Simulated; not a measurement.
# Bi3B4As (ordered alloy, started on the zincblende lattice) (P-43m): the gap up the ladder of methods

Which level of theory is worth its cost for the gap of Bi3B4As (ordered alloy, started on the zincblende lattice) (P-43m)?

Calculated with an electronic-structure code; density functionals, hybrids and G0W0, plane waves, PAW.

## 1. Starting point

The structure is cubic, space group P-43m (No. 215). Conventional cell: a = 5.337 Å, b = 5.337 Å, c = 5.337 Å, α = 90.00°, β = 90.00°, γ = 90.00°. Nearest to As lie 4 B at 2.15 Å. Nearest to B lie 1 As at 2.15 Å and 3 Bi at 2.37 Å. Bi has 4 B at 2.37 Å nearest. Farther neighbours are not listed.

The structure was relaxed with PBE. The runs that relaxed it are not among those shown. Spin-orbit coupling is left out unless a step names it. The default PAW set here is soft_2. Its files were made with PBE.

## 2. PBE on the 4×4×4 mesh

Levels along a band path, at the cheap level, show where the edges lie and whether the meshes to come will hold them.

This step: DFT, PBE, plane waves, PAW.

input.yaml

```yaml
crystal:
  lattice:
    - [5.3370422133, 0.0, 0.0]
    - [0.0, 5.3370422133, 0.0]
    - [0.0, 0.0, 5.3370422133]
  atoms:
    - { symbol: As, position: [0.0, 0.0, 0.0] }
    - { symbol: B, position: [0.7670308194, 0.7670308194, 0.7670308194] }
    - { symbol: Bi, position: [0.5, 0.5, 0.0] }
    - { symbol: B, position: [0.2329691806, 0.2329691806, 0.7670308194] }
    - { symbol: Bi, position: [0.5, 0.0, 0.5] }
    - { symbol: B, position: [0.2329691806, 0.7670308194, 0.2329691806] }
    - { symbol: Bi, position: [0.0, 0.5, 0.5] }
    - { symbol: B, position: [0.7670308194, 0.2329691806, 0.2329691806] }
kpoints:
  mp_grid: { grid: [4, 4, 4] }
  band_path:
    path:
      - [[0.0, 0.0, 0.0], [0.0, 0.5, 0.0], [0.5, 0.5, 0.0], [0.0, 0.0, 0.0], [0.5, 0.5, 0.5], [0.0, 0.5, 0.0]]
      - [[0.5, 0.5, 0.5], [0.5, 0.5, 0.0]]
    npoints: 10
hamiltonian:
  xc: pbe
scf:
  occupations: { method: fermi_dirac, width: 0.02 }
  n_extra_bands: 6
output:
  eigenvalues: true
  write_density: true
  write_potential: true
  elf: true
  volumetric_format: npy
```

Command:

```
$ dft run input.yaml --threads 8 --pin off --max-ram 13824MiB --backend cpu --events-out ev --progress --plain --runs-dir out
```

Numbers of over 12 decimals in the logs are rounded to 6 here.

Log:

```text
scf.n_extra_bands = 6 over 36 filled bands (N_el = 72.0): the run solves 42 bands
Engine: dft, aarch64-unknown-linux-gnu
Pseudopotentials: kind: paw
Pseudopotential: As, paw, valence charge 15, recommended cutoff 420 eV (normal), As.paw
Pseudopotential: B, paw, valence charge 3, recommended cutoff 420 eV (normal), B.paw
Pseudopotential: Bi, paw, valence charge 15, recommended cutoff 420 eV (normal), Bi.paw
Functional definition: PBE
  parameter kappa = 0.804
  parameter beta = 0.066725
  exchange = pbe_x(kappa = kappa, mu = beta*pi^2/3)
  correlation = pbe_c(beta = beta)
Crystal: 8 atoms, lattice volume = 152.020 Å³
Basis set: ecut = 420 eV, 2945 PW (Γ)
Bands: 42, of which v1, the nominal top of the filled ones, is band 36 counted from 1 (35 counted from 0)
Symmetry: 24 space group operations
Space group: P-43m (ITA 215), of the structure as read, at distance tolerance 5.3e-5 Å
k-points: 10 of 64 (time reversal used)
Non-local potential: As, projectors of the file, l = 0: 2, l = 1: 2, l = 2: 3, l = 3: 1
Non-local potential: B, projectors of the file, l = 0: 2, l = 1: 2, l = 2: 1
Non-local potential: Bi, projectors of the file, l = 0: 2, l = 1: 2, l = 2: 2, l = 3: 2
PAW form: soft (Blöchl's): semilocal exchange-correlation on the pseudo side does not see the compensation charge
PAW one-centre angular grid: As, 590 points (default); XC on 64 Gauss nodes
PAW one-centre angular grid: B, 110 points (default); XC on 64 Gauss nodes
PAW one-centre angular grid: Bi, 590 points (default); XC on 64 Gauss nodes
Initial density: superposition of atomic densities (neutral atoms: chi_scale 0, normalization atom), corrected by the library's trained network
Initial wavefunctions: pseudopotential atomic-orbital guess
Functional: x = pbe(κ = 0.804, μ = 0.219515), c = pbe(β = 0.066725)
SCF iter   1: F=—  HF=-42664.120749 eV  |F-HF|=—  |Δ(HF+E_count)|=         —  Δρ=1.73e-3  dr2=6.64e-3  ethr=1.77e-3  ⟨swp⟩=7.1  Hψ=1773  notcnv=0
preconditioner: auto → Resta (q_TF=auto, 2.409 Å⁻¹)  ε∞=3.0  [insulator: Δε(μ)=0.494 eV  Ē_g=16.651 eV  σ=0.020 eV  W_gap=1.00  n_scr=32 (ndim 8)  ℏωp=23.7 eV  f_vac=0.005  D(μ)=0.00/eV (n_scr^D=0)  ε∞_Penn≈3.0]
SCF iter   2: F=—  HF=-42664.119389 eV  |F-HF|=—  |Δ(HF+E_count)|=   1.36e-3  Δρ=8.75e-4  dr2=1.62e-3  ethr=9.23e-6  ⟨swp⟩=2.1  Hψ=814  notcnv=0  defer=14
SCF iter   3: F=—  HF=-42664.119932 eV  |F-HF|=—  |Δ(HF+E_count)|=   5.43e-4  Δρ=2.69e-4  dr2=1.61e-4  ethr=2.25e-6  ⟨swp⟩=2.0  Hψ=589  notcnv=0  defer=14
SCF iter   4: F=—  HF=-42664.120044 eV  |F-HF|=—  |Δ(HF+E_count)|=   1.12e-4  Δρ=8.65e-5  dr2=1.66e-5  ethr=2.23e-7  ⟨swp⟩=2.0  Hψ=766  notcnv=0  defer=14
SCF iter   5: F=—  HF=-42664.120064 eV  |F-HF|=—  |Δ(HF+E_count)|=   1.93e-5  Δρ=3.39e-5  dr2=2.57e-6  ethr=2.30e-8  ⟨swp⟩=2.0  Hψ=766  notcnv=0  defer=14
SCF iter   6: F=—  HF=-42664.120065 eV  |F-HF|=—  |Δ(HF+E_count)|=   1.04e-6  Δρ=1.17e-5  dr2=1.46e-7  ethr=3.57e-9  ⟨swp⟩=2.0  Hψ=766  notcnv=0  defer=14
SCF iter   7: F=-42664.120065 eV  HF=-42664.120065 eV  |F-HF|=3.12e-9  |Δ(HF+E_count)|=   2.50e-7  Δρ=2.49e-6  dr2=9.90e-9  ethr=1.39e-10  ⟨swp⟩=7.4  Hψ=1150  notcnv=0
SCF 1 converged in 7 iterations: F = -42664.120065 eV  dr2 = 9.90e-9
[...]
NSCF: frozen V_eff on 62 k-points
SCF converged after 7 iterations
Free energy (F): -42664.120065 eV
Harris-Foulkes:  -42664.120065 eV  (|F-HF|=3.12e-9)
Internal energy: -42664.120065 eV  (E = F + TS)
E sigma→0 (E₀):  -42664.120065 eV
Entropy (-TS):   -0.000000 eV (-0.000 meV/atom)
Fermi energy:    10.848843 eV
--- Per-component energies (eV) ---
  E_band       = -487.487396
  E_kinetic    = 1193.611773
  E_local      = -6449.130766  (includes V_loc(G=0)·N_el)
  E_nonlocal   = 1058.692172
  E_hartree    = 2505.035394
  E_xc         = -652.488437
  E_vxc        = -653.970627  (∫ρ·V_xc dr)
  E_paw        = -34146.870016  (= ΣΔE_a)
  E_vpaw       = -646.758160  (= ΣTr[D̂ρ^β])
  E_aug_tail   = -0.001286  (compensation charges beyond the density's cutoff)
  E_ewald      = -6172.968898
  E_smearing   = -0.000000  (= −TS)
  E_closure    = 0.000000  (closes the sum)
  Σ components = -42664.120065   (vs F -42664.120065, Δ=0.00e0)
--- Band table (eV; the first three rows and the last of 10) ---
  k-point 0: bands = [... 32 lower, 7.3308, 10.5949, 10.5949, 10.5949, 11.3458, 11.3458, 11.4138, 11.5775, ... 2 higher]
  k-point 1: bands = [... 32 lower, 7.3907, 8.7603, 9.7217, 9.7217, 11.3511, 11.9684, 12.5996, 12.6313, ... 2 higher]
  k-point 2: bands = [... 32 lower, 7.9406, 7.9406, 8.6982, 8.6982, 11.5455, 11.8697, 13.2723, 13.4327, ... 2 higher]
  k-point 9: bands = [... 32 lower, 9.2990, 9.2990, 9.5553, 9.5553, 11.0809, 11.3796, 11.3796, 11.3796, ... 2 higher]
```

The job ended after 3.2 s (8 threads of Arm Neoverse V2, shared host; peak memory 0.71 GiB).

The column dr2 measures how far the density is from self-consistency, as an energy; F and HF (Harris–Foulkes) agree once it is small.

Numbers from this step:

| Property | Result |
| --- | --- |
| filled bands | 36 |
| gap | 0.4860 eV |
| valence top at | Γ |
| conduction bottom at | R |
| least direct gap | 0.7509 eV |

The gap is indirect, with the least direct gap 0.26 eV higher.

## 3. PBE+SOC on the 4×4×4 mesh

Spin-orbit coupling can split or shift the edges; a non-collinear run measures by how much.

This step: DFT, PBE with spin-orbit coupling, plane waves, PAW.

input.yaml, the sections that differ from step 2:

```yaml
kpoints:
  mp_grid: { grid: [4, 4, 4] }
  band_path:
    path: [[0.0, 0.0, 0.0], [0.0, 0.5, 0.0], [0.5, 0.5, 0.0], [0.5, 0.5, 0.5]]
    npoints: 1
scf:
  occupations: { method: fermi_dirac, width: 0.02 }
  n_extra_bands: 12
magnetization:
  noncollinear: true
  spin_orbit: true
output:
  eigenvalues: true
# crystal, hamiltonian: as in step 2
```

Log:

```text
[...]
non-collinear run that drives no moment, with spin-orbit: no starting moment large enough to seed its density (crystal.atoms[].spin), no starting occupations that ask for one, no magnetisation constraint and no magnetic field, so the semilocal B_xc is pinned to zero
Crystal: 8 atoms, lattice volume = 152.020 Å³
Basis set: ecut = 420 eV, 2945 PW (Γ)
Bands: 84, of which v1, the nominal top of the filled ones, is band 72 counted from 1 (71 counted from 0)
Symmetry: 24 space group operations + 24 with time reversal
[...]
k-points: 10 of 64 (time reversal used)
Projection manifold: j_resolved (fully-relativistic pseudo-atomic orbitals)
[...]
SCF iter   1: F=—  HF=-42791.865689 eV  |F-HF|=—  |Δ(HF+E_count)|=         —  Δρ=5.79e-2  dr2=8.57e0  dr2_m=0.00e0 (ungated)  ethr=3.10e-3  |M|=0.00e0 ∫|m|=0.00e0 μB  |m|>n=0.0e0 m-floor=0.0e0 τ_xc=0.0e0  β_m=0.30  ⟨swp⟩=7.8  Hψ=4189  notcnv=0
[...]
site 3: m = (+0.0000, +0.0000, +0.0000) μB, |m| = 0.0000 μB  (R = 0.89 Å)
  site 4: m = (+0.0000, +0.0000, +0.0000) μB, |m| = 0.0000 μB  (R = 0.98 Å)
  site 5: m = (+0.0000, +0.0000, +0.0000) μB, |m| = 0.0000 μB  (R = 0.89 Å)
  site 6: m = (+0.0000, +0.0000, +0.0000) μB, |m| = 0.0000 μB  (R = 0.98 Å)
  site 7: m = (+0.0000, +0.0000, +0.0000) μB, |m| = 0.0000 μB  (R = 0.89 Å)
Free energy (F): -42789.424878 eV
[...]
Internal energy: -42789.424872 eV  (E = F + TS)
E sigma→0 (E₀):  -42789.424875 eV
Entropy (-TS):   -0.000006 eV (-0.001 meV/atom)
Fermi energy:    10.922648 eV
[...]
--- Band table (eV; the first three rows and the last of 10) ---
  k-point 0: bands = [... 68 lower, 10.7571, 10.7571, 10.7571, 10.7571, 11.3432, 11.3432, 11.3432, 11.3432, ... 8 higher]
  k-point 1: bands = [... 68 lower, 9.4287, 9.4287, 9.9885, 9.9885, 11.3410, 11.3410, 11.9504, 11.9504, ... 8 higher]
  k-point 2: bands = [... 68 lower, 8.3016, 8.3016, 9.0205, 9.0205, 11.5223, 11.5223, 11.8563, 11.8563, ... 8 higher]
  k-point 9: bands = [... 68 lower, 9.7198, 9.7198, 9.7198, 9.7198, 11.0743, 11.0743, 11.3705, 11.3705, ... 8 higher]
[key lines of the parts left out:]
SCF converged after 8 iterations
Magnetization: |M| = 0.0000 μB,  M = (+0.0000, +0.0000, +0.0000) μB
```

The job ended after 8.2 s (8 threads; peak memory 2.2 GiB; 61 s of CPU time).

This step gave:

```
gap                  : 0.3172 eV
valence top at       : Γ
conduction bottom at : R
least direct gap     : 0.5861 eV
```

The gap stands −0.17 eV against PBE.

## 4. r2SCAN on the 4×4×4 mesh

The meta-GGA depends on the orbitals through the kinetic-energy density, which usually opens the gap somewhat.

This step: DFT, r2SCAN, plane waves, PAW.

Changes to input.yaml since step 3:

```diff
@@ -20,9 +20,6 @@
 hamiltonian:
-  xc: pbe
+  xc: r2scan
 scf:
-  occupations: { method: fermi_dirac, width: 0.02 }
-  n_extra_bands: 12
-magnetization:
-  noncollinear: true
-  spin_orbit: true
+  occupations: { method: fixed }
+  n_extra_bands: 6
 output:
```

Log:

```text
[...]
Crystal: 8 atoms, lattice volume = 152.020 Å³
Basis set: ecut = 500 eV, 3887 PW (Γ), exchange–correlation on 160×160×160 points (64 copies of the dense FFT grid, shifted against one another)
Bands: 42, of which v1, the nominal top of the filled ones, is band 36 counted from 1 (35 counted from 0)
Symmetry: 24 space group operations
[...]
k-points: 10 of 64 (time reversal used)
[...]
--- Band table (eV; the first three rows and the last of 10) ---
  k-point 0: bands = [... 32 lower, 7.0767, 10.5560, 10.5560, 10.5560, 11.4584, 11.4584, 11.5147, 11.6445, ... 2 higher]
  k-point 1: bands = [... 32 lower, 7.1444, 8.6165, 9.6120, 9.6120, 11.4325, 12.0849, 12.7669, 12.7824, ... 2 higher]
  k-point 2: bands = [... 32 lower, 7.7230, 7.7230, 8.5267, 8.5267, 11.6145, 11.9910, 13.4596, 13.6459, ... 2 higher]
  k-point 9: bands = [... 32 lower, 9.1529, 9.1529, 9.4294, 9.4294, 11.1587, 11.4641, 11.4641, 11.4641, ... 2 higher]
[key lines of the parts left out:]
SCF converged after 7 iterations
Free energy (F): -42718.928644 eV
Fermi energy:    10.556050 eV
```

Elapsed: 2.1 s, on 8 threads; peak memory 0.8 GiB.

Numbers from this step:

* gap: 0.6026 eV
* valence top at: Γ
* conduction bottom at: R
* least direct gap: 0.9024 eV

The gap stands +0.12 eV against PBE.

## 5. HSE06 on the 4×4×4 mesh

The screened hybrid is the usual rung above semilocal functionals: a quarter of exact exchange, cut off beyond a few ångström.

This step: DFT, HSE06, plane waves, PAW.

Changes to input.yaml since step 4:

```diff
@@ -20,3 +20,3 @@
 hamiltonian:
-  xc: r2scan
+  xc: hse06
 scf:
```

Log:

```text
[...]
davidson cushion auto → on  (no smearing: the cushion is to keep the highest requested band from converging to the state above it; pin scf.eigensolver.cushion to override)
Crystal: 8 atoms, lattice volume = 152.020 Å³
Basis set: ecut = 420 eV, 2945 PW (Γ)
Bands: 42, of which v1, the nominal top of the filled ones, is band 36 counted from 1 (35 counted from 0)
Symmetry: 24 space group operations
[...]
k-points: 10 of 64 (time reversal used)
[...]
Fermi energy:    10.318937 eV
[...]
--- Band table (eV; the first three rows and the last of 10) ---
  k-point 0: bands = [... 32 lower, 6.7017, 10.3189, 10.3189, 10.3189, 11.5737, 11.5737, 11.7437, 11.7437, ... 2 higher]
  k-point 1: bands = [... 32 lower, 6.7707, 8.3816, 9.3577, 9.3577, 11.5384, 12.2563, 12.9305, 12.9305, ... 2 higher]
  k-point 2: bands = [... 32 lower, 7.3802, 7.3802, 8.2253, 8.2253, 11.7621, 12.1108, 13.6736, 13.8947, ... 2 higher]
  k-point 9: bands = [... 32 lower, 8.8774, 8.8774, 9.1553, 9.1553, 11.3520, 11.6669, 11.6669, 11.6669, ... 2 higher]
[key lines of the parts left out:]
Free energy (F): -42677.152922 eV
```

Run time: 34 s. Hardware: 8 threads; peak memory 3.2 GiB; 4 min of CPU time.

Numbers from this step:

| Quantity | Value |
| --- | --- |
| gap | 1.033 eV |
| valence top at | Γ |
| conduction bottom at | R |
| least direct gap | 1.255 eV |

The gap stands +0.55 eV against PBE.

[end of part 1 of 2]

[Paths, hosts, dates, memory and timing lines, banners, echoed tables and standing remarks are left out of the program output.]

[Logs are printed without paths, hosts, clocks, repeated set-up lines and the standing remarks that a program may print on its own settings, such as how far it seeks lower states.]

[Runs of the session that timed out or met a known fault of the program may be left out.]

[Cells called generated may have been cut or substituted from an entry of the Crystallography Open Database or the Materials Project.]

[Hosts, paths, dates, database ids (printed as entryN), source tags and the programs' standing remarks are cut or masked in the printed files.]
